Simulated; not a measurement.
# Scatterers in a linear Al chain

Aim: how strongly do single defects scatter electrons in this chain?

Main program and level: unnamed code; DFT LDA, plane waves, PAW; relaxation of a chain's period, in the first sound run; inputs show where later runs differ.

### Step 1. Set-up

The cell holds 1 atom: 1 Al. Its edges and angles: a = 7.500 Å, b = 7.500 Å, c = 2.251 Å, α = 90.0°, β = 90.0°, γ = 90.0°. Vacuum lies along a and b. The structure's axis is c.

### Step 2. Relaxation of atoms and period

Band widths follow the bond lengths, so the chain is relaxed first. The atoms and the third cell vector are free; the box across stays fixed as vacuum. Moments are seeded so that a magnetic state can form if it lies lower. A Fermi-Dirac smearing is set since the result may be a metal. The pressure printed is a third of the stress's trace over the whole box, vacuum included; only the stress along the axis is relaxed.

File input.yaml:

```yaml
crystal:
  lattice:
    - [7.5, 0.0, 0.0]
    - [0.0, 7.5, 0.0]
    - [0.0, 0.0, 2.2506]
  atoms:
    - { symbol: Al, position: [0.5, 0.5, 0.0], spin: 0.5 }
magnetization:
  spin_polarized: true
kpoints:
  mp_grid: { grid: [1, 1, 36] }
scf:
  occupations: { method: fermi_dirac, width: 0.05 }
hamiltonian:
  xc: lda
relax:
  cell: { fix: [a, b, alpha, beta, gamma] }
  max_steps: 60
```

The run is started by

```bash
dft run input.yaml --threads 4 --pin off --max-ram 8192MiB --backend cpu --events-out ev --progress --plain --runs-dir out
```

Numbers of over 12 decimals in the logs are rounded to 6 here.

The log of the run:

```text
Engine: dft, x86_64-unknown-linux-gnu
Pseudopotentials: kind: paw
Pseudopotential: Al, paw, valence charge 3, recommended cutoff 420 eV (normal), Al.paw
Functional definition: SPW92
  exchange = slater_x
  correlation = pw_c
Crystal: 1 atoms, lattice volume = 126.596 Å³
Basis set: ecut = 420 eV, 2463 PW (Γ)
Bands: 6, of which v1, the nominal top of the filled ones, is band 2 counted from 1 (1 counted from 0)
Symmetry: 16 space group operations
Space group: P4/mmm (ITA 123), of the structure as read, at distance tolerance 5.0e-5 Å
Magnetic group: BNS 123.339 (UNI 999), of the structure as read, at distance tolerance 5.0e-5 Å
k-points: 19 of 36
Non-local potential: Al, projectors of the file, l = 0: 2, l = 1: 2, l = 2: 1
PAW form: soft (Blöchl's): semilocal exchange-correlation on the pseudo side does not see the compensation charge
PAW frozen core: Al, regenerated for the run's functional, and the local potential with it (the file was generated under x = pbe(κ = 0.804, μ = 0.219515), c = pbe(β = 0.066725))
PAW one-centre angular grid: Al, 110 points (default); XC on 64 Gauss nodes
Initial density: superposition of atomic densities (neutral atoms: chi_scale 0, normalization atom)
Starting moments: Σ|m| = 0.5 μB on 1 of 1 site
Initial wavefunctions: pseudopotential atomic-orbital guess
Functional: x = slater, c = lda
SCF iter   1: F=—  HF=-510.851307 eV  |F-HF|=—  |Δ(HF+E_count)|=         —  Δρ=1.12e-2 (↑8.69e-3 ↓1.12e-2)  dr2=7.22e-1  dr2_m=8.68e-3  M=0.243 μB ∫|m|=0.243 μB  β_m=0.30  ethr=3.10e-3  ⟨swp⟩=6.4  Hψ=2672  notcnv=0
preconditioner: auto → none  [insulator: Δε(μ)=0.146 eV  Ē_g=7.823 eV  σ=0.050 eV  W_gap=0.62  n_scr=8 (ndim 8)  ℏωp=5.5 eV  f_vac=0.381  D(μ)=1.19/eV (n_scr^D=8)  ε∞_Penn≈1.5]
SCF iter   2: F=—  HF=-510.658570 eV  |F-HF|=—  |Δ(HF+E_count)|=   1.93e-1  Δρ=6.97e-3 (↑5.18e-3 ↓6.97e-3)  dr2=2.30e-1  dr2_m=5.78e-3  M=0.210 μB ∫|m|=0.210 μB  β_m=0.30  ethr=3.10e-3  ⟨swp⟩=2.4  Hψ=663  notcnv=0  defer=12
SCF iter   3: F=—  HF=-510.579333 eV  |F-HF|=—  |Δ(HF+E_count)|=   7.92e-2  Δρ=2.22e-3 (↑2.22e-3 ↓1.74e-3)  dr2=5.83e-3  dr2_m=3.76e-3  M=0.177 μB ∫|m|=0.177 μB  β_m=0.30  ethr=3.10e-3  ⟨swp⟩=2.2  Hψ=424  notcnv=0  defer=12
SCF iter   4: F=—  HF=-510.582013 eV  |F-HF|=—  |Δ(HF+E_count)|=   2.68e-3  Δρ=1.65e-3 (↑1.31e-3 ↓1.65e-3)  dr2=1.52e-3  dr2_m=2.32e-3  M=0.153 μB ∫|m|=0.153 μB  β_m=0.30  ethr=1.94e-4  ⟨swp⟩=2.3  Hψ=435  notcnv=0  defer=19
SCF iter   5: F=—  HF=-510.584173 eV  |F-HF|=—  |Δ(HF+E_count)|=   2.16e-3  Δρ=1.15e-3 (↑1.15e-3 ↓1.15e-3)  dr2=4.87e-6  dr2_m=1.53e-3  M=0.130 μB ∫|m|=0.131 μB  β_m=0.30  ethr=5.06e-5  ⟨swp⟩=2.1  Hψ=263  notcnv=0  defer=19
SCF iter   6: F=—  HF=-510.586035 eV  |F-HF|=—  |Δ(HF+E_count)|=   1.86e-3  Δρ=9.54e-4 (↑9.49e-4 ↓9.54e-4)  dr2=9.78e-7  dr2_m=1.05e-3  M=0.111 μB ∫|m|=0.111 μB  β_m=0.30  ethr=1.62e-7  ⟨swp⟩=2.1  Hψ=309  notcnv=0  defer=17
SCF iter   7: F=—  HF=-510.587385 eV  |F-HF|=—  |Δ(HF+E_count)|=   1.35e-3  Δρ=7.96e-4 (↑7.95e-4 ↓7.96e-4)  dr2=4.46e-8  dr2_m=7.34e-4  M=0.094 μB ∫|m|=0.094 μB  β_m=0.30  ethr=3.33e-9  ⟨swp⟩=3.2  Hψ=736  notcnv=0
Mixer restart at iter 7: flushing history
spin-set hold released at iteration 7 (site moments contracting): the magnetisation degrees of freedom join the quasi-Newton model from the next iteration; the mixer history was flushed
SCF iter   8: F=—  HF=-510.588380 eV  |F-HF|=—  |Δ(HF+E_count)|=   9.95e-4  Δρ=6.70e-4 (↑6.70e-4 ↓6.69e-4)  dr2=2.09e-8  dr2_m=5.20e-4  M=0.079 μB ∫|m|=0.079 μB  β_m=0.43  ethr=1.49e-9  ⟨swp⟩=5.2  Hψ=576  notcnv=0
SCF iter   9: F=—  HF=-510.590679 eV  |F-HF|=—  |Δ(HF+E_count)|=   2.30e-3  Δρ=2.54e-4 (↑2.54e-4 ↓2.54e-4)  dr2=1.77e-8  dr2_m=7.47e-5  M=0.030 μB ∫|m|=0.031 μB  β_m=0.80  ethr=6.97e-10  ⟨swp⟩=6.6  Hψ=658  notcnv=0
SCF iter  10: F=—  HF=-510.591131 eV  |F-HF|=—  |Δ(HF+E_count)|=   4.53e-4  Δρ=2.34e-5 (↑2.10e-5 ↓2.34e-5)  dr2=1.03e-7  dr2_m=5.63e-7  M=0.002 μB ∫|m|=0.002 μB  β_m=0.88  ethr=5.90e-10  ⟨swp⟩=6.7  Hψ=669  notcnv=0
SCF iter  11: F=—  HF=-510.591135 eV  |F-HF|=—  |Δ(HF+E_count)|=   3.21e-6  Δρ=3.90e-6 (↑3.90e-6 ↓3.30e-6)  dr2=2.80e-8  dr2_m=1.24e-8  M=0.000 μB ∫|m|=0.000 μB  β_m=0.81  ethr=5.90e-10  ⟨swp⟩=1.8  Hψ=715  notcnv=0
SCF iter  12: F=—  HF=-510.591135 eV  |F-HF|=—  |Δ(HF+E_count)|=   5.27e-8  Δρ=8.87e-7 (↑8.36e-7 ↓8.87e-7)  dr2=4.68e-10  dr2_m=8.21e-10  M=0.000 μB ∫|m|=0.000 μB  β_m=0.84  ethr=5.90e-10  ⟨swp⟩=3.7  Hψ=487  notcnv=0
SCF iter  13: F=—  HF=-510.591135 eV  |F-HF|=—  |Δ(HF+E_count)|=   2.98e-9  Δρ=1.83e-7 (↑1.83e-7 ↓1.81e-7)  dr2=2.31e-13  dr2_m=3.82e-11  M=-0.000 μB ∫|m|=0.000 μB  β_m=0.92  ethr=1.56e-11  ⟨swp⟩=3.0  Hψ=443  notcnv=0
SCF iter  14: F=-510.591135 eV  HF=-510.591135 eV  |F-HF|=2.27e-13  |Δ(HF+E_count)|=  2.49e-10  Δρ=6.01e-9 (↑6.01e-9 ↓5.61e-9)  dr2=8.18e-15  dr2_m=3.85e-14  M=-0.000 μB ∫|m|=0.000 μB  ethr=1.00e-12  ⟨swp⟩=2.0  Hψ=381  notcnv=0
WARN: the starting moments were not kept: the SCF closed with an absolute magnetisation of 2.6e-7 μB, where they sum to 0.5 μB in size (1 site). That is at most 0.1 of that sum. Measured as dr2_m measures the in/out step, that magnetisation stands 8.9e-15 eV from none, at or under the dr2_threshold of 1.0e-7 eV: it is no larger than a step whose dr2_m would equal this threshold. The system may hold no moment; this SC [...]
SCF 1 converged in 14 iterations: F = -510.591135 eV  dr2 = 8.18e-15
  greatest PAW one-centre occupation: 0.516 electrons in one spin orbital (limit 2), on the Al atom at site 0 (counted from 0), in its partial waves of l = 0
relax step   1: F+E_penalty+E_count = -510.59113476 eV  Δ(F+E_penalty+E_count) = +0.000e0 eV  max|allowed force component| = 0.000e0 eV/Å  Δτ_max = 0.0000 Å  P = +1.743 GPa  Ω = 126.596 Å³  fix = [a, b, alpha, beta, gamma]  reactions: a +0.206, b +0.206 GPa  (14 SCF iters, dr2 threshold 1.00e-7 eV, accepted)
Crystal: 1 atoms, lattice volume = 131.259 Å³
Basis set: ecut = 420 eV, 2535 PW (Γ)
Initial density: handed on by an earlier stage of this run
Starting moments: Σ|m| = 0.5 μB on 1 of 1 site; this step starts from the density that it was given
Initial wavefunctions: those handed on with the density
iter 1 solved again at ethr=3.64e-4 eV; its pass at ethr=3.10e-3 eV (dr2=1.09e-2 eV) is discarded
SCF iter   1: F=—  HF=-510.688200 eV  |F-HF|=—  |Δ(HF+E_count)|=         —  Δρ=1.15e-3 (↑9.44e-4 ↓1.15e-3)  dr2=1.08e-2  dr2_m=2.20e-5  M=-0.008 μB ∫|m|=0.008 μB  β_m=0.30  ethr=3.64e-4  ⟨swp⟩=1.1  Hψ=2743  notcnv=0
[...]
SCF iter   3: F=—  HF=-510.698208 eV  |F-HF|=—  |Δ(HF+E_count)|=   3.64e-4  Δρ=3.33e-5 (↑3.26e-5 ↓3.33e-5)  dr2=4.09e-6  dr2_m=6.31e-7  M=-0.002 μB ∫|m|=0.002 μB  β_m=0.63  ethr=2.75e-5  ⟨swp⟩=2.2  Hψ=290  notcnv=0
SCF iter   4: F=—  HF=-510.698207 eV  |F-HF|=—  |Δ(HF+E_count)|=   1.33e-6  Δρ=1.65e-5 (↑1.11e-5 ↓1.65e-5)  dr2=4.16e-7  dr2_m=1.41e-7  M=-0.001 μB ∫|m|=0.001 μB  β_m=0.68  ethr=1.36e-7  ⟨swp⟩=2.1  Hψ=294  notcnv=0
iter 5 did not close the SCF: its close was put off for a magnetic moment that had not settled (scf_convergence_deferred on its scf_iter line)
SCF iter   5: F=-510.698208 eV  HF=-510.698207 eV  |F-HF|=1.04e-7  |Δ(HF+E_count)|=   3.01e-7  Δρ=5.47e-6 (↑5.47e-6 ↓5.08e-6)  dr2=4.81e-9  dr2_m=3.29e-8  M=-0.001 μB ∫|m|=0.001 μB  β_m=0.84  ethr=3.33e-9  ⟨swp⟩=4.1  Hψ=526  notcnv=0
iter 6 did not close the SCF: its close was put off for a magnetic moment that had not settled (scf_convergence_deferred on its scf_iter line)
SCF iter   6: F=-510.698208 eV  HF=-510.698208 eV  |F-HF|=3.29e-9  |Δ(HF+E_count)|=   2.22e-7  Δρ=1.52e-6 (↑7.16e-7 ↓1.52e-6)  dr2=1.83e-9  dr2_m=1.26e-9  M=-0.000 μB ∫|m|=0.000 μB  β_m=0.92  ethr=1.60e-10  ⟨swp⟩=1.7  Hψ=696  notcnv=0
iter 7 did not close the SCF: its close was put off for a magnetic moment that had not settled (scf_convergence_deferred on its scf_iter line)
SCF iter   7: F=-510.698208 eV  HF=-510.698208 eV  |F-HF|=5.38e-11  |Δ(HF+E_count)|=   7.64e-9  Δρ=2.02e-7 (↑9.29e-8 ↓2.02e-7)  dr2=4.15e-11  dr2_m=2.20e-11  M=-0.000 μB ∫|m|=0.000 μB  β_m=0.96  ethr=6.10e-11  ⟨swp⟩=1.3  Hψ=645  notcnv=0
SCF iter   8: F=-510.698208 eV  HF=-510.698208 eV  |F-HF|=1.71e-13  |Δ(HF+E_count)|=  1.32e-10  Δρ=1.08e-8 (↑1.08e-8 ↓4.19e-9)  dr2=2.61e-13  dr2_m=3.10e-14  M=-0.000 μB ∫|m|=0.000 μB  ethr=1.38e-12  ⟨swp⟩=1.0  Hψ=638  notcnv=0
the starting moments were not kept: the SCF closed with an absolute magnetisation of 6.7e-7 μB, where they sum to 0.5 μB in size (1 site). That is at most 0.1 of that sum. Measured as dr2_m measures the in/out step, that magnetisation stands 3.0e-14 eV from none, at or under the dr2_threshold of 1.0e-7 eV: it is no larger than a step whose dr2_m would equal this threshold.
SCF 3 converged in 8 iterations: F = -510.698208 eV  dr2 = 2.61e-13
  greatest PAW one-centre occupation: 0.497 electrons in one spin orbital (limit 2), on the Al atom at site 0 (counted from 0), in its partial waves of l = 0
relax step   3: F+E_penalty+E_count = -510.69820765 eV  Δ(F+E_penalty+E_count) = -1.508e-2 eV  max|allowed force component| = 0.000e0 eV/Å  Δτ_max = 0.0000 Å  P = +0.246 GPa  Ω = 133.739 Å³  energy of the carried Pulay correction = -4.975e-4 eV  fix = [a, b, alpha, beta, gamma]  reactions: a +0.202, b +0.202 GPa  (8 SCF iters, dr2 threshold 1.00e-7 eV, accepted)
[...]
relax step   4: F+E_penalty+E_count = -510.69887132 eV  Δ(F+E_penalty+E_count) = -6.637e-4 eV  max|allowed force component| = 0.000e0 eV/Å  Δτ_max = 0.0000 Å  P = +0.137 GPa  Ω = 134.412 Å³  energy of the carried Pulay correction = -5.435e-4 eV  fix = [a, b, alpha, beta, gamma]  reactions: a +0.202, b +0.202 GPa  (7 SCF iters, dr2 threshold 1.00e-7 eV, accepted)
Initial wavefunctions: pseudopotential atomic-orbital guess (no wavefunctions were taken with the density)
iter 1 solved again at ethr=4.09e-7 eV; its pass at ethr=3.10e-3 eV (dr2=1.23e-5 eV) is discarded
SCF iter   1: F=—  HF=-510.699904 eV  |F-HF|=—  |Δ(HF+E_count)|=         —  Δρ=2.40e-5 (↑2.40e-5 ↓2.40e-5)  dr2=2.94e-7  dr2_m=2.16e-13  M=-0.000 μB ∫|m|=0.000 μB  β_m=0.30  ethr=4.09e-7  ⟨swp⟩=3.0  Hψ=3326  notcnv=0
preconditioner: auto → none  [insulator: Δε(μ)=0.170 eV  Ē_g=7.151 eV  σ=0.050 eV  W_gap=0.69  n_scr=8 (ndim 8)  ℏωp=5.5 eV  f_vac=0.475  D(μ)=1.24/eV (n_scr^D=8)  ε∞_Penn≈1.6]
SCF iter   2: F=—  HF=-510.699905 eV  |F-HF|=—  |Δ(HF+E_count)|=   1.75e-6  Δρ=1.68e-5 (↑1.68e-5 ↓1.68e-5)  dr2=1.38e-7  dr2_m=1.29e-13  M=-0.000 μB ∫|m|=0.000 μB  β_m=0.62  ethr=9.80e-9  ⟨swp⟩=1.6  Hψ=252  notcnv=0
SCF iter   3: F=—  HF=-510.699907 eV  |F-HF|=—  |Δ(HF+E_count)|=   1.60e-6  Δρ=8.82e-7 (↑8.82e-7 ↓8.82e-7)  dr2=4.63e-10  dr2_m=1.76e-14  M=-0.000 μB ∫|m|=0.000 μB  β_m=0.65  ethr=4.59e-9  ⟨swp⟩=2.0  Hψ=286  notcnv=0
SCF iter   4: F=-510.699907 eV  HF=-510.699907 eV  |F-HF|=3.75e-12  |Δ(HF+E_count)|=   3.91e-9  Δρ=5.23e-8 (↑5.23e-8 ↓5.03e-8)  dr2=8.63e-12  dr2_m=7.13e-15  M=-0.000 μB ∫|m|=0.000 μB  ethr=1.00e-12  ⟨swp⟩=4.1  Hψ=826  notcnv=0
the starting moments were not kept: the SCF closed with an absolute magnetisation of 4.0e-7 μB, where they sum to 0.5 μB in size (1 site). That is at most 0.1 of that sum. Measured as dr2_m measures the in/out step, that magnetisation stands 1.1e-14 eV from none, at or under the dr2_threshold of 1.0e-11 eV: it is no larger than a step whose dr2_m would equal this threshold.
SCF 5 converged in 4 iterations: F = -510.699907 eV  dr2 = 8.63e-12
relax step   5: F+E_penalty+E_count = -510.69990709 eV  Δ(F+E_penalty+E_count) = -1.036e-3 eV  max|allowed force component| = 0.000e0 eV/Å  Δτ_max = 0.0000 Å  P = +0.147 GPa  Ω = 134.412 Å³  fix = [a, b, alpha, beta, gamma]  reactions: a +0.207, b +0.207 GPa  stress off target by 2.76e-2 GPa on what of the cell is left free  SCF on the basis re-selected at this cell (its energy is not comparable with the rows above)  (4 SCF iters)
basis re-selected at this cell: Δ(F+E_penalty+E_count) = -1.036e-3 eV, ΔP = +0.010 GPa vs the last step (what re-selecting the basis moved, of the pressure what is left beyond the Pulay correction that the steps carried, after the strain that the cell walked since its last selection, with what the two solves' SCF thresholds leave and, on support functions, any second-order correction that the steps lacked; it is no measure of the basis error at this ecutwfc). This SCF's stress stands 2.76e-2 GPa from its target on what of the cell is left free (relax.cell.stress_tol is 5.00e-2 GPa) and its largest allowed force component is 0.00e0 eV/Å (relax.f_tol is 1.00e-2 eV/Å): [rest of the remark cut]
SCF converged after 4 iterations
Magnetization: -0.0000 μB (1.5000 up, 1.5000 down)
Absolute magnetization: 0.0000 μB (∫|ρ↑−ρ↓|, with the PAW one-centre terms)
Spin contamination: 0.0000 ħ² per cell (⟨S²⟩ above its minimum at these occupations)
Per-site moments (μB) at R_I (Å): [(-6.631983273869689e-8, 0.985689)]
Free energy (F): -510.699907 eV
Harris-Foulkes:  -510.699907 eV  (|F-HF|=3.75e-12)
Internal energy: -510.689138 eV  (E = F + TS)
E sigma→0 (E₀):  -510.694523 eV
Entropy (-TS):   -0.010769 eV (-10.769 meV/atom)
Fermi energy:    -2.656019 eV
--- Per-component energies (eV) ---
  E_band       = -17.113427
  E_kinetic    = 19.462765
  E_local      = -75.160214  (includes V_loc(G=0)·N_el)
  E_nonlocal   = 11.880186
  E_hartree    = 28.044537
  E_xc         = -36.270408
  E_vxc        = -25.278657  (∫ρ·V_xc dr)
  E_paw        = -443.371385  (= ΣΔE_a)
  E_vpaw       = -4.106568  (= ΣTr[D̂ρ^β])
  E_aug_tail   = -0.000004  (compensation charges beyond the density's cutoff)
  E_ewald      = -15.330332
  E_core_change = 0.055717  (= ΣΔE_core)
  E_smearing   = -0.010769  (= −TS)
  E_closure    = 0.000000  (closes the sum)
  Σ components = -510.699907   (vs F -510.699907, Δ=0.00e0)
--- Forces (eV/Å), atoms counted from 1 ---
  atom   1  Al     0.00000000    -0.00000000     0.00000000
  max |Σ_I F_I| component: 2.56e-30 eV/Å
--- Stress (GPa, compression-positive) ---
        0.206547       0.000000       0.000000
        0.000000       0.206547       0.000000
        0.000000       0.000000       0.027572
  P = ⅓ Tr σ = 0.1469 GPa (1.469 kbar)
--- Relaxed structure (4 steps of the walk, 4 accepted, 1 SCFs on fresh bases) ---
  F+E_penalty+E_count = -510.69990709 eV   max|allowed force component| = 0.000e0 eV/Å   (the final SCF, on the basis selected at the relaxed cell)
  cell:  # Å, volume = 134.4121 Å³
    - [7.5, 0.0, 0.0]
    - [0.0, 7.5, 0.0]
    - [0.0, 0.0, 2.389548]
  atoms:
    - { symbol: Al, position: [0.5, 0.5, 0.0] }
```

Run time: 3.1 s. Hardware: 4 threads of Intel Xeon Platinum 8488C (Sapphire Rapids), shared host; peak memory 0.38 GiB; 9.9 s of CPU time.

Step by step:

| step | energy less that of the first step (eV) | largest force component (eV/Å) | pressure (GPa) | volume (Å³) |
| --- | --- | --- | --- | --- |
| 1 | 0.0000 | 0.0000 | 1.74 | 126.60 |
| 2 | -0.0920 | 0.0000 | 0.69 | 131.26 |
| 3 | -0.1071 | 0.0000 | 0.25 | 133.74 |
| 4 | -0.1077 | 0.0000 | 0.14 | 134.41 |
| 5* | -0.1088 | 0.0000 | 0.15 | 134.41 |

Relaxation steps marked * repeat the geometry before them on a plane-wave basis chosen anew for their cell, so energy and pressure can jump there.

| cell as run | before | after | change |
| --- | --- | --- | --- |
| c (Å) | 2.251 | 2.390 | +6.2 % |

The relaxed structure:

```cif
data_structure
_symmetry_space_group_name_H-M 'P 1'
_symmetry_Int_Tables_number 1
_cell_length_a 7.5000
_cell_length_b 7.5000
_cell_length_c 2.3895
_cell_angle_alpha 90.000
_cell_angle_beta 90.000
_cell_angle_gamma 90.000
_cell_volume 134.41
loop_
_atom_site_label
_atom_site_type_symbol
_atom_site_fract_x
_atom_site_fract_y
_atom_site_fract_z
_atom_site_occupancy
Al1 Al 0.50000 0.50000 0.00000 1
```

Numbers from this step:

- energy at zero smearing: -510.6945 eV
- cell length along the wire: 2.390 Å

The cell's length comes to 2.390 Å with no moment.

### Step 3. The wire at its relaxed period

This step: DFT LDA, plane waves, PAW; channels and complex bands of a perfect chain.

At the relaxed period the Bloch states of the perfect chain are found at each energy: those that move forward count the open channels, and those that decay describe how a disturbance dies away inside the wire itself. An energy step of 0.035 eV is under the 0.039 eV that the program asks for its thermal average at 300 K.

File input.yaml:

```yaml
crystal:
  lattice:
    - [7.5, 0.0, 0.0]
    - [0.0, 7.5, 0.0]
    - [0.0, 0.0, 2.3895479572]
  atoms:
    - { symbol: Al, position: [0.5, 0.5, 0.0] }
kpoints:
  mp_grid: { grid: [1, 1, 34] }
scf:
  occupations: { method: fermi_dirac, width: 0.05 }
hamiltonian:
  xc: lda
output:
  transmission:
    e_range: [-2, 2]
    de: 0.035
    kmesh: [1, 1]
    reduced_basis: true
    leads: [[0, 0]]
```

The log of the run:

```text
[...]
Crystal: 1 atoms, lattice volume = 134.412 Å³
Basis set: ecut = 420 eV, 2615 PW (Γ)
Bands: 6, of which v1, the nominal top of the filled ones, is band 2 counted from 1 (1 counted from 0)
Symmetry: 16 space group operations
[...]
k-points: 18 of 34
[...]
SCF iter   1: F=—  HF=-510.699042 eV  |F-HF|=—  |Δ(HF+E_count)|=         —  Δρ=1.67e-3  dr2=4.85e-3  ethr=1.77e-3  ⟨swp⟩=7.2  Hψ=1228  notcnv=0
[...]
SCF iter   6: F=-510.699922 eV  HF=-510.699922 eV  |F-HF|=2.96e-10  |Δ(HF+E_count)|=   3.43e-9  Δρ=5.68e-7  dr2=4.70e-10  ethr=9.52e-10  ⟨swp⟩=2.8  Hψ=427  notcnv=0
SCF 1 converged in 6 iterations: F = -510.699922 eV  dr2 = 4.70e-10
[...]
transmission: 3 of 18 steps passed
transmission: 6 of 18 steps passed
[...]
transmission: 18 of 18 steps passed
SCF converged after 6 iterations
Free energy (F): -510.699922 eV
[...]
Internal energy: -510.688981 eV  (E = F + TS)
E sigma→0 (E₀):  -510.694451 eV
Entropy (-TS):   -0.010941 eV (-10.941 meV/atom)
Fermi energy:    -2.659730 eV
[...]
--- Band table (eV; the first three rows and the last of 18) ---
[...]
--- Transmission ---
  basis      : 497 plane waves across, 3 finite elements along
  points     : 1, standing for a mesh of 1 x 1
  filling    : by the input's occupations and mesh, since the crystals that have channels conduct as metals do. If one of these is a semiconductor, that mesh has misplaced its level
  energies   : 115 from -2.000000 to 1.990000 eV about the Fermi level, 0.035000 eV apart; the leads are filled to 0.000000 eV, and channels, transmission and decay are at -0.005000 eV
  crystal 0  : Al1, at the sites [0, 0], period 2.3895 Å: whole cells are its period
    offset         : up to 0.0000 Å between an atom of the period and one for which it stands
    filled         : 2.0 meV over the level at which it is neutral
    channels       : 2.000000e0 a spin
    conductance    : 2.7549e14 S/m² at 300 K; may be off by some 0.0 % by where its bands' edges are placed, 0.0 % from the distance to neutral
```

It took 5.7 s on 4 threads; peak memory 0.42 GiB.

The column dr2 measures how far the density is from self-consistency, as an energy; F and HF (Harris–Foulkes) agree once it is small.

Numbers from this step:

```yaml
channels_at_the_energy_nearest_the_fermi_level_one_spin: 2
conductance_of_the_lead_as_this_run_defines_it: 2.000 G₀
band_gap: 0 eV
```

Open channels of the lead, one spin against energy, zero at the Fermi level:

| energy (eV) | open channels of the lead, one spin |
| --- | --- |
| -2.000 | 1 |
| -1.790 | 1 |
| -1.615 | 1 |
| -1.405 | 1 |
| -1.195 | 0 |
| -0.985 | 0 |
| -0.810 | 0 |
| -0.600 | 0 |
| -0.390 | 0 |
| -0.215 | 2 |
| -0.005 | 2 |
| 0.205 | 2 |
| 0.415 | 2 |
| 0.590 | 2 |
| 0.800 | 2 |
| 1.010 | 3 |
| 1.185 | 3 |
| 1.395 | 3 |
| 1.605 | 3 |
| 1.815 | 3 |

The slowest values at each energy, most degenerate partners merged, listed up to 1.5 1/Å. The Im kz of the slowest decaying states by energy, zero at the Fermi level:

| energy (eV) | decay 1 (Å⁻¹) | decay 2 (Å⁻¹) | decay 3 (Å⁻¹) | decay 4 (Å⁻¹) |
| --- | --- | --- | --- | --- |
| -2.0000 | 0.675 | 1.13 | 1.26 | 1.37 |
| -1.7550 | 0.622 | 1.10 | 1.23 | 1.35 |
| -1.5100 | 0.564 | 1.07 | 1.21 | 1.32 |
| -1.2650 | 0.498 | 1.04 | 1.18 | 1.30 |
| -0.9850 | 0.0775 | 0.412 | 1.00 | 1.15 |
| -0.7400 | 0.101 | 0.316 | 0.972 | 1.12 |
| -0.4950 | 0.113 | 0.176 | 0.939 | 1.09 |
| -0.2500 | 0.117 | 0.904 | 1.06 | 1.19 |
| -0.0050 | 0.115 | 0.868 | 1.03 | 1.16 |
| 0.2400 | 0.106 | 0.830 | 0.997 | 1.14 |
| 0.4850 | 0.0890 | 0.790 | 0.964 | 1.11 |
| 0.7650 | 0.0495 | 0.742 | 0.925 | 1.07 |
| 1.0100 | 0.697 | 0.890 | 1.04 | 1.18 |
| 1.2550 | 0.649 | 0.853 | 1.01 | 1.15 |
| 1.5000 | 0.596 | 0.814 | 0.980 | 1.12 |
| 1.7450 | 0.539 | 0.774 | 0.946 | 1.09 |

By hand: the program gives 2.7549 × 10^14 S/m² over the cell's cross-section of 56.25 Å² = 5.625 × 10^-19 m², so one cell conducts 1.550 × 10^-4 S. Divided by G0 = 2e²/h = 7.748 × 10^-5 S this is 2.00 G0, a resistance of 6.45 kΩ.

At the computed energy nearest the Fermi level there are 2 channels a spin, and the thermal average gives 2.00 G₀.

(Part 1 of 5 ends here.)

[Logs are printed without paths, hosts, clocks, repeated set-up lines and the standing remarks that a program may print on its own settings, such as how far it seeks lower states.]

[Hosts, paths, dates, database ids (printed as entryN), source tags and the programs' standing remarks are cut or masked in the printed files.]
